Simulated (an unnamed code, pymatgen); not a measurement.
## LaTi2Ni: diffraction from a script

Wanted: positions, intensities and indices of the lines of LaTi2Ni. The structure is made up (other elements in a known structure type) and was relaxed with DFT (PBE) in that symmetry; it need not be stable.

Library: pymatgen 2026.9.24; kinematic powder neutron diffraction, constant wavelength, bound coherent scattering lengths of natural elements, Lorentz factor 1/(sin² θ cos θ), nuclear scattering alone.

## Run 1: neutrons of λ = 1.225 Å

sample.cif:

```cif
data_sample
_cell_length_a 4.38838
_cell_length_b 18.21185
_cell_length_c 4.21781
_cell_angle_alpha 90.0000
_cell_angle_beta 90.0000
_cell_angle_gamma 90.0000
_space_group_name_H-M_alt 'Cmmm'
_space_group_IT_number 65
loop_
_space_group_symop_operation_xyz
  'x,y,z'
  '-x,-y,-z'
  '-x,-y,z'
  'x,y,-z'
  'x,-y,-z'
  '-x,y,z'
  '-x,y,-z'
  'x,-y,z'
  'x+1/2,y+1/2,z'
  '-x+1/2,-y+1/2,-z'
  '-x+1/2,-y+1/2,z'
  'x+1/2,y+1/2,-z'
  'x+1/2,-y+1/2,-z'
  '-x+1/2,y+1/2,z'
  '-x+1/2,y+1/2,-z'
  'x+1/2,-y+1/2,z'
loop_
_atom_site_label
_atom_site_type_symbol
_atom_site_fract_x
_atom_site_fract_y
_atom_site_fract_z
_atom_site_occupancy
  La1 La 0.000000 0.14539 0.000000 1
  Ni1 Ni 0.000000 0.42809 0.500000 1
  Ti1 Ti 0.000000 0.29618 0.500000 1
  Ti2 Ti 0.000000 0.000000 0.500000 1
  Ti3 Ti 0.500000 0.000000 0.000000 1
```

Contents of run.py:

```python
from pymatgen.analysis.diffraction.neutron import NDCalculator
from pymatgen.core import Structure

s = Structure.from_file("sample.cif")
print(s.composition.formula, "|", len(s), "sites | density %.3f g/cm^3" % s.density)
calc = NDCalculator(wavelength=1.225)
pat = calc.get_pattern(s, two_theta_range=(10, 50))
print("2theta      d       I   hkl x multiplicity")
for tt, d, i, hkls in zip(pat.x, pat.d_hkls, pat.y, pat.hkls):
    if i >= 2:
        print("%7.3f %7.4f %7.2f  " % (tt, d, i) + " ".join("(" + " ".join(map(str, h["hkl"])) + ")x%d" % h["multiplicity"] for h in hkls))
```

```console
$ python run.py
```

```text
La4 Ti8 Ni4 | 16 sites | density 5.780 g/cm^3
2theta      d       I   hkl x multiplicity
 15.463  4.5530   42.06  (0 4 0)x2
 16.509  4.2663    3.76  (1 1 0)x4
 18.418  3.8272   36.96  (0 2 1)x4
 19.834  3.5564   38.36  (1 3 0)x4
 22.835  3.0942    2.18  (0 4 1)x4
 23.284  3.0353    5.34  (0 6 0)x2
 23.566  2.9994  100.00  (1 1 1)x8
 25.246  2.8027   11.99  (1 5 0)x4
 28.791  2.4637   29.82  (0 6 1)x4
 30.423  2.3343   13.00  (1 5 1)x8
 31.768  2.2380   23.95  (1 7 0)x4
 32.419  2.1942    6.61  (2 0 0)x2
 33.768  2.1089    6.13  (0 0 2)x2
 35.606  2.0033   10.07  (0 8 1)x4
 36.098  1.9769    3.10  (1 7 1)x8
 36.103  1.9766   16.52  (2 4 0)x4
 37.335  1.9136   15.54  (0 4 2)x4
 37.540  1.9035   19.06  (2 2 1)x8
 39.306  1.8212    9.47  (0 10 0)x2
 39.469  1.8140   20.89  (1 3 2)x8
 40.296  1.7782    3.82  (2 6 0)x4
 41.422  1.7319    3.64  (0 6 2)x4
 42.627  1.6851    9.08  (1 5 2)x8
 42.640  1.6846    6.58  (1 9 1)x8
 43.901  1.6386   27.55  (2 6 1)x8
 46.582  1.5490    4.23  (1 11 0)x4
 47.040  1.5348   23.64  (1 7 2)x8
 47.511  1.5205    6.66  (2 0 2)x4
 48.914  1.4794   11.49  (2 8 1)x8
```

It took 1.1 s on 4 threads of Arm Neoverse V2 (shared host), peak memory 0.17 GiB.

29 lines are printed; the strongest is 111 at 23.57° (d = 2.999 Å).

**Reading.** The cell of run 1 is orthorhombic, Cmmm. All indices obey h+k=2n, so the lattice is C-centred (C). The space group sets no further condition on zones or rows. Absences alone leave C222, Cmm2, C2mm, Cm2m and Cmmm; intensities must choose among them. The listed lines don't settle it: they also obey conditions that the true group lacks (for one, h0l: l=2n), since the lines that break them are weak, overlapped or out of range. Groups such as Cmc2_1, C2cm, Cmcm and C222_1, each with conditions of its own, can't be excluded from this list.

[Logs are printed without paths, hosts, clocks, repeated set-up lines and the standing remarks that a program may print on its own settings, such as how far it seeks lower states.]

[A formula made up here can match a known compound.]
